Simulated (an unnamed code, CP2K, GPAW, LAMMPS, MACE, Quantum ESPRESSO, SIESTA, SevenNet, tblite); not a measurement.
# Running glassy 52SiO2-24B2O3-12Na2O-12CaO (mol %) (84 atoms) with GPAW, part 2 of 2

Aim: run glassy 52SiO2-24B2O3-12Na2O-12CaO (mol %) (84 atoms) in GPAW and see how near its forces come to a plane-wave reference.

Program: GPAW 26.7.0; the method stands at each step. Banners, paths, timers and routine set-up lines are dropped from the logs unmarked, and long logs keep their key lines alone; longer cuts are marked.

So far. Step 3 (PBE, LCAO sz(dzp), h 0.18 Å): Against the first run (24 %), the force difference from the reference is 90 %, with 381 basis functions against 1164: the smaller basis costs accuracy. Step 4 (PBE, LCAO dzp, h 0.18 Å, other mixer settings): Against the first run (24 %), the force difference from the reference is 24 %: another solver or mixer reaches the same state.

### 5. PBE, LCAO szp(dzp), h 0.18 Å

Method: Kohn-Sham DFT, PBE, PAW, atomic orbitals (szp(dzp)).

run.py reads:

```python
import numpy as np
from ase.io import read
from gpaw import GPAW, FermiDirac

atoms = read("structure.xyz")
atoms.calc = GPAW(
    mode="lcao",
    basis="szp(dzp)",
    h=0.18,
    xc="PBE",
    kpts={"size": (1, 1, 1), "gamma": True},
    occupations=FermiDirac(0.05),
    maxiter=200,
    symmetry={"point_group": False},
    txt="gpaw.txt",
)
energy = atoms.get_potential_energy(force_consistent=True)
forces = atoms.get_forces()
print(f"energy {energy:.6f} eV")
print("forces (eV/A)")
for i, (a, f) in enumerate(zip(atoms, forces)):
    print(f"{i:4d} {a.symbol:2s} {f[0]:10.5f} {f[1]:10.5f} {f[2]:10.5f}")
print(f"Fermi level {atoms.calc.get_fermi_level():.4f} eV")
for k in range(len(atoms.calc.get_ibz_k_points())):
    for s in range(atoms.calc.get_number_of_spins()):
        e = atoms.calc.get_eigenvalues(kpt=k, spin=s)
        n = np.searchsorted(e, atoms.calc.get_fermi_level())
        print(f"k {k} spin {s} levels about the Fermi level:", np.round(e[max(n - 6, 0):n], 4).tolist(), "|", np.round(e[n:n + 6], 4).tolist())
```

structure.xyz reads:

```xyz
84
Lattice="9.90728 0.00000 0.00000 0.00000 9.90728 0.00000 0.00000 0.00000 9.90728" Properties=species:S:1:pos:R:3 pbc="T T T"
[... 84 atom lines left out: the same atoms as in the first run ...]
```

The run is started by

```sh
OMP_NUM_THREADS=1 python run.py > output.txt
```

The program printed:

```text
energy -555.973463 eV
forces (eV/A)
   0 Si   -0.69858   -2.73565    0.20727
   1 Si   -1.94194    3.18882   -0.09618
   2 Si    0.10613   -2.15078    2.48977
   3 Si    3.95889   -2.16138   -3.31717
   4 Si   -3.07216    1.55010    1.85483
   5 Si    0.41453   -1.76226   -1.75815
[...]
81 O     0.98639    0.03263    0.12229
  82 O     1.39626    0.90380    0.93010
  83 O    -0.19954   -0.69672    1.39621
Fermi level 5.3228 eV
k 0 spin 0 levels about the Fermi level: [2.9522, 3.1198, 3.1546, 3.3169, 3.3749, 3.6734] | [6.7611, 7.3832, 7.7524, 8.0114, 8.136, 8.2674]
```

gpaw.txt:

```text
Input parameters:
  mode=LCAO(),
  basis={'default': 'szp(dzp)'},
  h=0.18,
  kpts=MonkhorstPack(size=(1, 1, 1), gamma=True),
  maxiter=200,
  occupations=Occupations(name='fermi-dirac', width=0.05, fixmagmom=False),
[... lines left out ...]
  Fermi-Dirac:
[... lines left out ...]
convergence criteria:
- Maximum [total energy] change in last 3 cyles: 0.0005 eV / valence electron
[... lines left out ...]
Converged in 10 steps
[... lines left out ...]
  Free energy:    -555.973463
[... lines left out ...]
Fermi level: 5.323
[... lines left out ...]
|        ... |               |           |
|        279 |        11.849 |     0.000 |
Gap: 3.088 eV
Transition (v -> c):
  (s=0, k=0, n=229, [0.00, 0.00, 0.00]) -> (s=0, k=0, n=230, [0.00, 0.00, 0.00])
No difference between direct/indirect transitions
```

Hardware: 1 thread of Arm Neoverse V2, shared host.

Compared with the plane-wave run:

| Property | Result |
| --- | --- |
| r.m.s. force component | 1.396 eV/Å |
| r.m.s. difference of force components | 468.7 meV/Å |
| longest difference of force vectors | 1816 meV/Å |
| force difference over r.m.s. force | 40.51 % |
| slope of forces against the reference's | 1.145 |
| correlation of force components | 0.9496 |
| gap (highest filled to lowest empty level) | 3.088 eV |
| gap difference | -0.203 eV |

This is a coarse setting, run to see what it loses.

Against the first run (24 %), the force difference from the reference is 41 %, with 783 basis functions against 1164: the smaller basis costs accuracy.

### 6. Another try, on a changed input

Edit run.py of step 5 so:

```diff
@@ -7,3 +7,3 @@
     mode="lcao",
-    basis="szp(dzp)",
+    basis="tzp",
     h=0.18,
@@ -12,3 +12,3 @@
     occupations=FermiDirac(0.05),
-    maxiter=200,
+    maxiter=60,
     symmetry={"point_group": False},
```

structure.xyz is that of step 5.

The program printed:

```text
FileNotFoundError: Could not find required basis set file "Si.tzp.basis".
You need to set the GPAW_SETUP_PATH environment variable to point to
the directories where PAW dataset and basis files are stored.  See
for details.
```

gpaw.txt:

```text
Input parameters:
  mode=LCAO(),
  basis={'default': 'tzp'},
  h=0.18,
  kpts=MonkhorstPack(size=(1, 1, 1), gamma=True),
  maxiter=60,
  occupations=Occupations(name='fermi-dirac', width=0.05, fixmagmom=False),
  symmetry=Symmetry(point_group=False),
  xc=XC(name='PBE')
```

The program stopped at the start. The fault in the input: a basis that isn't there (basis tzp).

### 7. The ladder

Differences are against the plane-wave reference, forces as r.m.s. over components; share is that over the reference's r.m.s. force, slope the least-squares factor from reference forces to these. Total energies of different programs have different zeros and aren't compared.

```
                                               run  Δ force, r.m.s. (meV/Å)  share (%)  slope  Δ gap (eV)  cores
                                         reference                        -          -      -           -      4
                      GPAW PBE, LCAO dzp, h 0.18 Å                      278       24.0  1.074     -0.0664      1
         GPAW PBE, LCAO sz(dzp), h 0.18 Å (coarse)                     1046       90.4  1.110      -0.402      1
GPAW PBE, LCAO dzp, h 0.18 Å, other mixer settings                      278       24.0  1.074     -0.0669      2
        GPAW PBE, LCAO szp(dzp), h 0.18 Å (coarse)                      469       40.5  1.145      -0.203      1
```

Rows marked coarse were listed beforehand as settings not expected to be converged; some can still land near the reference.

Within one program, basis, potentials and functional, energies share a zero. Each run against its twin at the usual cutoff or grid and solver:

```
                                               run                twin  Δ energy (meV/atom)  Δ force, r.m.s. (meV/Å)
GPAW PBE, LCAO dzp, h 0.18 Å, other mixer settings  LCAO dzp, h 0.18 Å                    0                     1.00
```

### 8. What came out

```json
{
  "nearest in forces": "a tie at 24 % of 2 runs: GPAW PBE, LCAO dzp, h 0.18 Å; GPAW PBE, LCAO dzp, h 0.18 Å, other mixer settings"
}
```

In words: The PBE runs in local orbitals, coarse settings apart, differ by 24 % in each run; basis, grid and potentials can all enter. Runs with settings chosen to be coarse differ by 41 % (GPAW PBE, LCAO szp(dzp), h 0.18 Å) to 90 % (GPAW PBE, LCAO sz(dzp), h 0.18 Å), their programs' other errors included. At the same functional, gaps differ from the reference's 3.29 eV by between -0.40 and -0.07 eV. The potentials hold different valence shells: 472 electrons in the reference, 460 in GPAW; this bears on differences. The quench rate of 50 K/ps is many orders above laboratory rates, so the cell is likely richer in defects and strain than a real sample. The network of bonds at the start is that of the classical potential that made the cell, and needn't be the one that DFT or experiment would give. The electronic-structure runs sample only Γ, in a cell whose shortest periodic width is 10 Å.

[Also dropped from logs without a mark: logging warnings of Python, and SIESTA's first energy breakdown and zero terms.]

[Logs are printed without paths, hosts, clocks, repeated set-up lines and the standing remarks that a program may print on its own settings, such as how far it seeks lower states.]

[Hosts, paths, dates, database ids (printed as entryN), source tags and the programs' standing remarks are cut or masked in the printed files.]

[This study's Quantum ESPRESSO runs used version 7.5.]
